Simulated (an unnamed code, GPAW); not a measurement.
# Ballistic transport through octane-1,8-dithiol between two Au chains, from relaxation to T(E), part 2 of 4

Wanted: T(E) of octane-1,8-dithiol between two Au chains at a relaxed geometry in two programs, beside the unrelaxed structure.

GPAW 26.7.0 and the unnamed code; unnamed-code plane waves; relaxation of the junction with the lead ends held; PAW set soft_1 (the session's first sound run).

So far. Step 2 (Relaxation): The relaxation lowered the energy of the cell by 2.53 eV.

## 3. Plane-wave reference (PBE)

Plane waves give the reference curve, free of the bias of atom-centred orbitals.

This step: unnamed-code plane waves; Landauer transmission by layers, zero bias; PAW set soft_1 (unnamed code).

input.yaml

```yaml
crystal:
  lattice:
    - [12.5800846122, 0.0, 0.0]
    - [0.0, 9.598779823, 0.0]
    - [0.0, 0.0, 41.9337706378]
  atoms:
    - { symbol: Au, position: [0.5, 0.5, 0.0310012665] }
    - { symbol: Au, position: [0.5, 0.5, 0.0930037996] }
    - { symbol: Au, position: [0.5, 0.5, 0.1550063326] }
    - { symbol: Au, position: [0.5, 0.5, 0.2170088657] }
    - { symbol: Au, position: [0.3677800324, 0.5063490611, 0.2632927459] }
    - { symbol: Au, position: [0.4562750035, 0.586261958, 0.3150838086] }
    - { symbol: S, position: [0.4780445274, 0.6778977641, 0.3637020428] }
    - { symbol: H, position: [0.536379323, 0.4612084704, 0.3877600649] }
    - { symbol: C, position: [0.4742347132, 0.5377252537, 0.3933649992] }
    - { symbol: H, position: [0.3968635513, 0.4851311814, 0.3914863647] }
    - { symbol: H, position: [0.5666040187, 0.6553588683, 0.4274424773] }
    - { symbol: C, position: [0.4897806392, 0.6003665585, 0.4266249723] }
    - { symbol: H, position: [0.4281211032, 0.6797771976, 0.4308140888] }
    - { symbol: H, position: [0.5469848048, 0.4108678683, 0.4489033755] }
    - { symbol: C, position: [0.485818543, 0.4909972904, 0.453266684] }
    - { symbol: H, position: [0.408659001, 0.436434527, 0.4524860162] }
    - { symbol: H, position: [0.5795099824, 0.608233612, 0.4872094392] }
    - { symbol: C, position: [0.5021763222, 0.5540015438, 0.4865154426] }
    - { symbol: H, position: [0.4413769058, 0.6348642919, 0.4906954843] }
    - { symbol: H, position: [0.5584957603, 0.3658142367, 0.5093271402] }
    - { symbol: C, position: [0.4976929881, 0.4466723622, 0.51350721] }
    - { symbol: H, position: [0.4203629534, 0.3924323343, 0.5128150871] }
    - { symbol: H, position: [0.5911697102, 0.5643875519, 0.5475173123] }
    - { symbol: C, position: [0.5140605581, 0.5096942479, 0.5467535855] }
    - { symbol: H, position: [0.4528291915, 0.5897280808, 0.5511296959] }
    - { symbol: H, position: [0.572037996, 0.3210485011, 0.5691981183] }
    - { symbol: C, position: [0.5102800887, 0.4003221133, 0.5733977123] }
    - { symbol: H, position: [0.433530231, 0.3451495175, 0.5725948936] }
    - { symbol: H, position: [0.6030301067, 0.5159555714, 0.608505132] }
    - { symbol: C, position: [0.5257994693, 0.4629916622, 0.6066582528] }
    - { symbol: H, position: [0.4634679439, 0.5392080189, 0.6122885461] }
    - { symbol: S, position: [0.5225017953, 0.3228105888, 0.6363219555] }
    - { symbol: Au, position: [0.5440403162, 0.4144470956, 0.6849601312] }
    - { symbol: Au, position: [0.6323126998, 0.4952120353, 0.7367175726] }
    - { symbol: Au, position: [0.5, 0.5, 0.7829911343] }
    - { symbol: Au, position: [0.5, 0.5, 0.8449936674] }
    - { symbol: Au, position: [0.5, 0.5, 0.9069962004] }
    - { symbol: Au, position: [0.5, 0.5, 0.9689987335] }
kpoints:
  mp_grid: { grid: [1, 1, 2] }
hamiltonian:
  xc: pbe
  pseudopotentials: { kind: paw, paw: { folder: soft_1 } }
scf:
  occupations: { method: fermi_dirac, width: 0.1 }
output:
  transmission:
    leads: [[0, 1]]
    e_range: [-2, 2]
    de: 0.025
    kmesh: [1, 1]
    reduced_basis: true
  write_potential: true
  write_density: true
  volumetric_format: npy
```

Started as:

```
$ dft run input.yaml --threads 4 --pin off --max-ram 8192MiB --backend cpu --events-out ev --progress --plain --runs-dir out
```

Numbers of over 12 decimals in the logs are rounded to 6 here.

The program printed:

```text
[...]
Crystal: 38 atoms, lattice volume = 5063.648 Å³
Basis set: ecut = 420 eV, 98819 PW (Γ)
Bands: 182, of which v1, the nominal top of the filled ones, is band 144 counted from 1 (143 counted from 0)
Symmetry: 1 space group operations
[...]
k-points: 2
[...]
SCF iter   1: F=—  HF=-161884.073201 eV  |F-HF|=—  |Δ(HF+E_count)|=         —  Δρ=2.84e-2  dr2=5.48e1  ethr=3.10e-3  ⟨swp⟩=8.0  Hψ=1699  notcnv=0  defer=44
[...]
SCF iter  16: F=-161867.818718 eV  HF=-161867.818718 eV  |F-HF|=1.08e-7  |Δ(HF+E_count)|=   1.07e-7  Δρ=5.00e-7  dr2=1.85e-8  ethr=3.47e-11  ⟨swp⟩=24.5  Hψ=2448  notcnv=0
SCF 1 converged in 16 iterations: F = -161867.818718 eV  dr2 = 1.85e-8
[...]
transmission: 7 of 62 steps passed
transmission: 13 of 62 steps passed
[...]
transmission: 62 of 62 steps passed
WARN: The output density's exchange-correlation potential varies sharply where the density is thin. Do not read a vacuum level from v_tot or v_xc, or from such a field of the output density. On a cell that repeats whose density bears no net charge and no dipole along the vacuum's axis use v_es (v_loc + v_h of the components); under efield.dipole_correction with no amplitude use v_es + v_field, which holds any externa [...]
SCF converged after 16 iterations
Free energy (F): -161867.818718 eV
[...]
Internal energy: -161867.332831 eV  (E = F + TS)
E sigma→0 (E₀):  -161867.575775 eV
Entropy (-TS):   -0.485887 eV (-12.786 meV/atom)
Fermi energy:    -4.465786 eV
[...]
--- Band table (eV) ---
  k-point 0: bands = [... 140 lower, -4.7084, -4.6924, -4.6829, -4.6266, -4.4643, -4.0184, -3.1907, -2.0501, ... 34 higher]
  k-point 1: bands = [... 140 lower, -4.7084, -4.6923, -4.6829, -4.6261, -4.4618, -4.0216, -3.1888, -2.0530, ... 34 higher]
--- Transmission ---
  basis      : 1055 plane waves across, 62 finite elements along
  points     : 1, standing for a mesh of 1 x 1
  filling    : by the input's occupations and mesh, since the crystals that have channels conduct as metals do. If one of these is a semiconductor, that mesh has misplaced its level
  energies   : 161 from -2.000000 to 2.000000 eV about the Fermi level, 0.025000 eV apart; the leads are filled to 0.000000 eV, and channels, transmission and decay are at 0.000000 eV
  crystal 0  : Au1, at the sites [0, 1], period 2.6000 Å, over 20.80 Å; its Hamiltonian steps by up to 32.7 meV: too much for a lead, lay more layers or, if its atoms are ordered, name the step of that order
    offset         : up to 0.0000 Å between an atom of the period and one for which it stands
    filled         : 96.2 meV over the level at which it is neutral
    channels       : 1.000000e0 a spin
    conductance    : 6.6037e13 S/m² at 300 K; may be off by some 0.0 % by where its bands' edges are placed, 71.1 % from the distance to neutral
  junction   : crystal 0 to crystal 0, 0.70 to 40.03 Å
    transmission   : 1.740253e-4 a spin
    conductance    : 1.0297e10 S/m² at 300 K (1.0298e10 on every other energy)
    error estimate : 0.0 % from the energy spacing and 0.0 % from band edges of the leads and from resonances (wavevectors taken as independent; lower de), 26.4 % from the steps of its leads' Hamiltonians or their offsets (lay more layers), 51.4 % from the distance to neutral
    resistance     : 9.7098e1 Ω µm² beyond half of each lead's own
```

Wall time 4.1 h (4 threads of Arm Neoverse V1, shared host); peak memory 6.3 GiB; 14 h of CPU time.

The column dr2 measures how far the density is from self-consistency, as an energy; F and HF (Harris–Foulkes) agree once it is small.

This step gave:

```yaml
free_energy: -161867.8187 eV
lead_level: 0 eV from the Fermi level
transmission_at_the_fermi_level_one_spin: 1.74e-4
open_channels_of_the_lead_at_the_fermi_level_one_spin: 1
step_of_the_potential_along_the_lead: 32.7 meV
offset_of_the_lead: 0 Å
filling_of_the_lead_less_its_bulk_value_in_size: 96.2 meV
conductance: 1.60e-4 G₀
```

One spin. Transmission, zone mean against energy, zero at the Fermi level:

```tsv
energy (eV)	transmission, zone mean
-2.000	0.559
-1.900	0.00146
-1.800	3.5e-4
-1.700	0.00279
-1.600	0.253
-1.575	0.422
-1.500	0.0106
-1.400	0.00863
-1.300	0.0599
-1.200	0.0391
-1.150	0.121
-1.100	0.0102
-1.000	0.00366
-0.900	0.00122
-0.800	6.4e-4
-0.700	3.9e-4
-0.600	2.6e-4
-0.500	1.9e-4
-0.400	1.2e-4
-0.300	4.4e-5
-0.200	3.2e-4
-0.100	3.9e-5
0.000	1.7e-4
0.100	1.8e-4
0.200	1.4e-4
0.300	1.0e-4
0.400	7.4e-5
0.500	5.4e-5
0.600	4.0e-5
0.700	3.0e-5
0.800	2.3e-5
0.900	1.8e-5
1.000	1.5e-5
1.100	1.2e-5
1.200	1.0e-5
1.300	8.6e-6
1.400	7.6e-6
1.500	6.8e-6
1.600	6.3e-6
1.700	5.9e-6
1.800	5.7e-6
1.900	5.8e-6
2.000	6.0e-6
```

One spin. Table of open channels, zone mean by energy, zero at the Fermi level:

```tsv
energy (eV)	open channels, zone mean
-2.000	3
-1.800	3
-1.600	3
-1.400	5
-1.200	5
-1.000	6
-0.800	4
-0.600	4
-0.400	4
-0.200	3
0.000	1
0.200	1
0.400	1
0.600	1
0.800	1
1.000	1
1.200	1
1.400	1
1.600	1
1.800	1
2.000	1
```

Crystal 0, spin -, k parallel (0, 0); distinct values, listed up to 1.5 1/Å. The Im kz of the slowest decaying states by energy, zero at the Fermi level:

```tsv
energy (eV)	decay 1 (Å⁻¹)	decay 2 (Å⁻¹)	decay 3 (Å⁻¹)	decay 4 (Å⁻¹)
-2.0000	0.623	0.712	0.712	1.42
-1.7500	0.533	0.547	0.547	1.40
-1.5000	0.227	0.227	0.420	1.37
-1.2500	0.255	1.35	1.38	1.38
-1.0000	1.33	1.35	1.36	1.44
-0.7500	0.396	0.396	1.30	1.33
-0.5000	0.587	0.587	1.28	1.31
-0.2500	0.703	0.703	1.25	1.28
0.0000	0.120	0.120	0.250	0.787
0.2500	0.209	0.209	0.358	0.853
0.5000	0.262	0.262	0.437	0.905
0.7500	0.299	0.299	0.499	0.949
1.0000	0.326	0.326	0.549	0.986
1.2500	0.345	0.345	0.591	1.02
1.5000	0.358	0.358	0.626	1.05
1.7500	0.365	0.366	0.657	1.04
2.0000	0.368	0.369	0.683	1.01
```

Crystal 0, spin -, k parallel (0, 0). Re kz of states that move upwards against energy, zero at the Fermi level:

```tsv
energy (eV)	channel 1 (Å⁻¹)	channel 2 (Å⁻¹)	channel 3 (Å⁻¹)	channel 4 (Å⁻¹)	channel 5 (Å⁻¹)	channel 6 (Å⁻¹)
-2.0000	-0.695	-0.695	0.643	-	-	-
-1.7500	-0.615	-0.615	0.678	-	-	-
-1.5000	-0.541	-0.541	0.715	-	-	-
-1.2500	-0.469	-0.469	0.522	0.522	0.756	-
-1.0000	-0.398	-0.398	0.222	0.805	0.906	0.906
-0.7500	-0.325	-0.325	0.404	0.866	-	-
-0.5000	-0.244	-0.244	0.522	0.956	-	-
-0.2500	-0.141	-0.141	0.608	1.15	-	-
0.0000	0.673	-	-	-	-	-
0.2500	0.723	-	-	-	-	-
0.5000	0.764	-	-	-	-	-
0.7500	0.798	-	-	-	-	-
1.0000	0.829	-	-	-	-	-
1.2500	0.857	-	-	-	-	-
1.5000	0.883	-	-	-	-	-
1.7500	0.908	-	-	-	-	-
2.0000	0.931	-	-	-	-	-
```

The electrostatic potential energy of an electron (with the applied field's), less the Fermi level, planar mean oscillates, so the rows of the table below give means over windows of 1 Å about each position, cut where the curve ends. Its first 14 maxima inside the range that stand out by 2 % of the span (Å: eV): 2.6: 6.07, 5.2: 6.00, 7.7: 5.85, 10.0: 5.25, 12.1: 5.31, 14.3: 5.27, 15.9: 4.62, 17.2: 4.91, 18.5: 4.45, 19.7: 4.80, 21.0: 4.44, 22.3: 4.80, 23.4: 4.44, 24.8: 4.91. Its first 14 minima: 1.3: 5.03, 3.9: 4.98, 6.6: 4.90, 9.2: 4.62, 11.1: 4.48, 13.2: 4.40, 15.4: 4.51, 16.5: 4.24, 17.9: 4.12, 18.9: 4.07, 20.5: 4.06, 21.4: 4.06, 23.0: 4.07, 24.0: 4.12.

Electrostatic potential energy of an electron (with the applied field's), less the Fermi level, planar mean against z; means over each step:

```tsv
z (Å)	electrostatic potential energy of an electron (with the applied field's), less the Fermi level, planar mean (eV)
0	5.98
1	5.26
2	5.61
3	5.78
4	5.11
5	5.86
6	5.31
7	5.25
8	5.66
9	4.76
10	5.06
11	4.59
12	5.12
13	4.57
14	4.98
15	4.72
16	4.46
17	4.68
18	4.31
19	4.29
20	4.49
21	4.24
22	4.53
23	4.28
24	4.33
25	4.65
26	4.48
27	4.76
28	4.94
29	4.60
30	5.09
31	4.61
32	5.05
33	4.79
34	5.70
35	5.20
36	5.38
37	5.82
38	5.10
39	5.83
40	5.55
41	5.30
```

The valence density, planar mean oscillates, so the rows of the table below give means over windows of 2 Å about each position, cut where the curve ends. Its first 14 maxima inside the range that stand out by 2 % of the span (Å: e/Å³): 1.3: 0.143, 3.9: 0.143, 6.6: 0.142, 9.2: 0.141, 11.1: 0.144, 13.2: 0.143, 16.3: 0.0495, 18.1: 0.0494, 18.9: 0.0486, 20.5: 0.0489, 21.4: 0.0489, 23.0: 0.0486, 23.9: 0.0493, 25.6: 0.0494. Its first 14 minima: 2.6: 0.0102, 5.2: 0.0102, 7.9: 0.0105, 10.0: 0.0265, 12.1: 0.0188, 14.3: 0.0202, 17.2: 0.0243, 18.5: 0.0433, 19.7: 0.0250, 21.0: 0.0423, 22.3: 0.0250, 23.4: 0.0433, 24.8: 0.0243, 27.7: 0.0202.

Valence density, planar mean against z; means over each step:

```tsv
z (Å)	valence density, planar mean (e/Å³)
0	0.0398
2	0.0615
4	0.0749
6	0.0692
8	0.0432
10	0.0825
12	0.0672
14	0.0626
16	0.0385
18	0.0400
20	0.0375
22	0.0376
24	0.0394
26	0.0386
28	0.0655
30	0.0679
32	0.0822
34	0.0416
36	0.0669
38	0.0751
40	0.0642
```

The largest of the program's own error estimates on the conductance is 51 %. T at the Fermi level is 1.7e-4; the potential still steps by 32.7 meV from one lead period to the next, more than the program accepts for a lead, so the cell is too short for a firm reference, and the program's own error estimates apply.

## 4. Double-zeta polarised basis

Localised orbitals split the wire into layers that couple to their neighbours alone, which is what the Green's function method needs; double zeta with polarisation is the usual level for numbers.

This step: GPAW LCAO, PAW setups; Landauer transmission from Green's functions with principal layers (ASE), zero bias (GPAW 26.7.0).

run.py

```python
import json
import numpy as np
from ase import Atoms
from ase.transport.calculators import TransportCalculator
from gpaw import GPAW, FermiDirac
from gpaw.lcao.tools import get_lcao_hamiltonian
from scipy.linalg import eigh

# The junction with lead layers at both ends, along the third cell vector
device = Atoms(
    ['Au', 'Au', 'Au', 'Au', 'Au', 'Au', 'S', 'H', 'C', 'H', 'H', 'C', 'H', 'H', 'C', 'H', 'H', 'C', 'H', 'H', 'C', 'H', 'H', 'C', 'H', 'H', 'C', 'H', 'H', 'C', 'H', 'S', 'Au', 'Au', 'Au', 'Au', 'Au', 'Au'],
    positions=[
        [6.29004, 4.79939, 1.30000],
        [6.29004, 4.79939, 3.90000],
        [6.29004, 4.79939, 6.50000],
        [6.29004, 4.79939, 9.10000],
        [4.62670, 4.86033, 11.04086],
        [5.73998, 5.62740, 13.21265],
        [6.01384, 6.50699, 15.25140],
        [6.74770, 4.42704, 16.26024],
        [5.96591, 5.16151, 16.49528],
        [4.99258, 4.65667, 16.41650],
        [7.12793, 6.29065, 17.92427],
        [6.16148, 5.76279, 17.88999],
        [5.38580, 6.52503, 18.06566],
        [6.88112, 3.94383, 18.82421],
        [6.11164, 4.71297, 19.00718],
        [5.14096, 4.18924, 18.97444],
        [7.29028, 5.83830, 20.43053],
        [6.31742, 5.31774, 20.40143],
        [5.55256, 6.09392, 20.57671],
        [7.02592, 3.51137, 21.35801],
        [6.26102, 4.28751, 21.53329],
        [5.28820, 3.76687, 21.50427],
        [7.43696, 5.41743, 22.95947],
        [6.46693, 4.89244, 22.92744],
        [5.69663, 5.66067, 23.11095],
        [7.19629, 3.08167, 23.86862],
        [6.41937, 3.84260, 24.04473],
        [5.45385, 3.31301, 24.01106],
        [7.58617, 4.95254, 25.51691],
        [6.61460, 4.44416, 25.43947],
        [5.83047, 5.17574, 25.67557],
        [6.57312, 3.09859, 26.68338],
        [6.84407, 3.97819, 28.72296],
        [7.95455, 4.75343, 30.89335],
        [6.29004, 4.79939, 32.83377],
        [6.29004, 4.79939, 35.43377],
        [6.29004, 4.79939, 38.03377],
        [6.29004, 4.79939, 40.63377]],
    cell=[[12.58008, 0.0, 0.0], [0.0, 9.59878, 0.0], [0.0, 0.0, 41.93377]],
    pbc=True)

# One principal layer of the lead: the first 3 atoms of the device
lead = Atoms(
    ['Au', 'Au', 'Au'],
    positions=[
        [6.29004, 4.79939, 1.30000],
        [6.29004, 4.79939, 3.90000],
        [6.29004, 4.79939, 6.50000]],
    cell=[[12.58008, 0.0, 0.0], [0.0, 9.59878, 0.0], [0.0, 0.0, 7.8]],
    pbc=True)

settings = dict(mode='lcao', basis='dzp', xc='PBE', h=0.2,
                occupations=FermiDirac(0.1), maxiter=250,
                mixer=dict(beta=0.1, nmaxold=8, weight=100.0),
                convergence=dict(density=0.0001))
energies = np.arange(-2, 2 + 1e-9, 0.025)
eta = 0.0001
n1, n2 = 1, 1
# k and -k transmit alike, so half of the mesh across the current serves
mesh = [(i, j) for i in range(n1) for j in range(n2) if (i, j) <= (-i % n1, -j % n2)]
weights = np.array([1 if (i, j) == (-i % n1, -j % n2) else 2 for i, j in mesh]) / (n1 * n2)

# [... helper functions left out ...]
fermi_lead = ground_state(lead, (1, 1, 15), 'lead.txt')
fermi_device = ground_state(device, (1, 1, 2), 'device.txt')
# [... loop over the mesh left out, but for ...]
        # Shift the lead onto the potential of the device's first layer
        shift = ((H[:, 0, 0] - H0[:, 0, 0]) / S0[0, 0]).real.mean()
# [...]
kT = 8.617333e-5 * 300
bias = [0.1, 0.2, 0.5, 1.0, 1.5, 2.0]
# [... integrals and printing left out ...]
```

Started as:

```
$ OMP_NUM_THREADS=1 OPENBLAS_NUM_THREADS=1 python run.py
```

The program printed:

```text
basis functions: device 390, principal layer 45
Fermi level: lead -5.0170 eV, device -4.3955 eV; lead shifted by -0.0125 eV
largest coupling past the next layer 2.46e-07 eV, largest misfit of the first layer 0.093 eV
  E-E_F (eV)   T (one spin)  [channel counts left out]
    -2.000    1.2035e-02
    -1.975    5.2115e-03
    -1.950    2.4773e-03
    -1.925    1.2962e-03
    -1.900    7.5577e-04
    -1.875    4.9580e-04
    -1.850    3.7145e-04
    -1.825    3.2440e-04
    -1.800    3.3927e-04
    -1.775    4.4285e-04
    -1.750    7.8707e-04
    -1.725    2.3594e-03
    -1.700    8.1554e-03
    -1.675    1.7751e-03
    -1.650    1.7350e-03
    -1.625    5.2268e-03
[...]
1.825    5.1897e-06
     1.850    5.2037e-06
     1.875    5.2273e-06
     1.900    5.2609e-06
     1.925    5.3048e-06
     1.950    5.3597e-06
     1.975    5.4261e-06
     2.000    5.5047e-06
conductance at 300 K: 0.00012521 G0 a cell; thermopower -20.05 uV/K
current from the zero-bias T(E) at 0.1 V: 0.00094289 uA
current from the zero-bias T(E) at 0.2 V: 0.0017563 uA
current from the zero-bias T(E) at 0.5 V: 0.0040083 uA
current from the zero-bias T(E) at 1.0 V: 0.0061046 uA
current from the zero-bias T(E) at 1.5 V: 0.0090988 uA
current from the zero-bias T(E) at 2.0 V: 0.016731 uA
```

This step gave:

```yaml
conductance: 1.25e-4 G₀
largest_coupling_past_the_next_principal_layer: 2.46e-7 eV
largest_misfit_of_the_first_principal_layer: 0.09314 eV
shift_that_aligns_the_lead: -0.01252 eV
basis_functions_of_the_junction: 390
basis_functions_of_a_principal_layer: 45
transmission_at_the_fermi_level_one_spin: 1.36e-4
```

One spin. Table of transmission, zone mean by energy, zero at the Fermi level:

```tsv
energy (eV)	transmission, zone mean
-2.000	0.0120
-1.900	7.6e-4
-1.800	3.4e-4
-1.700	0.00816
-1.600	0.0290
-1.550	0.286
-1.500	0.00681
-1.400	5.4e-4
-1.300	0.0571
-1.275	0.0741
-1.200	0.00974
-1.100	0.00149
-1.000	6.9e-4
-0.900	3.8e-4
-0.800	2.2e-4
-0.700	1.5e-4
-0.600	1.1e-4
-0.500	8.1e-5
-0.400	5.2e-5
-0.300	1.3e-5
-0.200	2.2e-4
-0.100	3.8e-5
0.000	1.4e-4
0.100	1.3e-4
0.200	1.0e-4
0.300	7.6e-5
0.400	5.5e-5
0.500	4.1e-5
0.600	3.0e-5
0.700	2.3e-5
0.800	1.8e-5
0.900	1.4e-5
1.000	1.2e-5
1.100	9.6e-6
1.200	8.2e-6
1.300	7.2e-6
1.400	6.4e-6
1.500	5.8e-6
1.600	5.5e-6
1.700	5.3e-6
1.800	5.2e-6
1.900	5.3e-6
2.000	5.5e-6
```

Not self-consistent under bias; the bias window is split evenly. Current through one cell, from the zero-bias transmission against bias:

```tsv
bias (V)	current through one cell, from the zero-bias transmission (nA)
0.100	0.943
0.200	1.76
0.500	4.01
1.000	6.10
1.500	9.10
2.000	16.7
```

Table of transmission of the three most open eigenchannels by energy, zero at the Fermi level:

```tsv
energy (eV)	channel 1	channel 2	channel 3
-2.000	0.0119	1.4e-4	1.5e-9
-1.900	7.6e-4	1.7e-9	9.8e-10
-1.800	3.4e-4	1.8e-8	1.9e-9
-1.700	0.00815	5.8e-7	5.9e-10
-1.600	0.0290	1.9e-7	1.9e-11
-1.500	0.00681	2.3e-7	4.3e-11
-1.400	5.4e-4	2.2e-7	5.0e-11
-1.300	0.0571	4.3e-6	1.3e-10
-1.200	0.00973	1.9e-6	7.4e-11
-1.100	0.00149	5.7e-8	1.7e-10
-1.000	6.9e-4	5.6e-9	1.9e-10
-0.900	3.8e-4	1.2e-9	2.9e-10
-0.800	2.2e-4	6.3e-11	3.0e-11
-0.700	1.5e-4	9.6e-11	1.3e-11
-0.600	1.1e-4	2.1e-10	4.1e-12
-0.500	8.1e-5	5.6e-10	5.2e-12
-0.400	5.2e-5	2.4e-9	8.4e-12
-0.300	1.3e-5	4.3e-8	1.2e-11
-0.200	2.2e-4	6.0e-11	1.4e-11
-0.100	3.8e-5	0	0
0.000	1.4e-4	0	0
0.100	1.3e-4	0	0
0.200	1.0e-4	0	0
0.300	7.6e-5	0	0
0.400	5.5e-5	0	0
0.500	4.1e-5	0	0
0.600	3.0e-5	0	0
0.700	2.3e-5	0	0
```

At the Fermi level T is 1.4e-4 against 1.7e-4 in plane waves. At -0.125 eV T drops to or jumps from 3.9e-6 where the lead's channel count changes: a band edge of the lead lies in the thermal window, and enters the average. Couplings past the next layer reach 2.5e-7 eV, small enough to drop; the matrix elements of the cell's first layer differ from the bulk lead's by up to 0.093 eV. That layer keeps its own values in the calculation, and only beyond it is the lead taken as perfect. The Fermi levels of lead and junction count from different zeros of potential, one for each periodic cell; with both set to zero, the small remaining shift is what aligns them. Without spin-orbit coupling, which is large for these atoms, channel counts and T are those of the scalar-relativistic bands. By hand: G = 1.25e-4 × 77.48 μS = 0.00970 μS, a resistance of 1.0e5 kΩ; at 0.1 V a linear junction would pass 9.7e-4 μA, and the integral over the bias window gives 9.4e-4 μA.

(Continued in part 3 of 4.)

[Logs are printed without paths, hosts, clocks, repeated set-up lines and the standing remarks that a program may print on its own settings, such as how far it seeks lower states.]

[Hosts, paths, dates, database ids (printed as entryN), source tags and the programs' standing remarks are cut or masked in the printed files.]
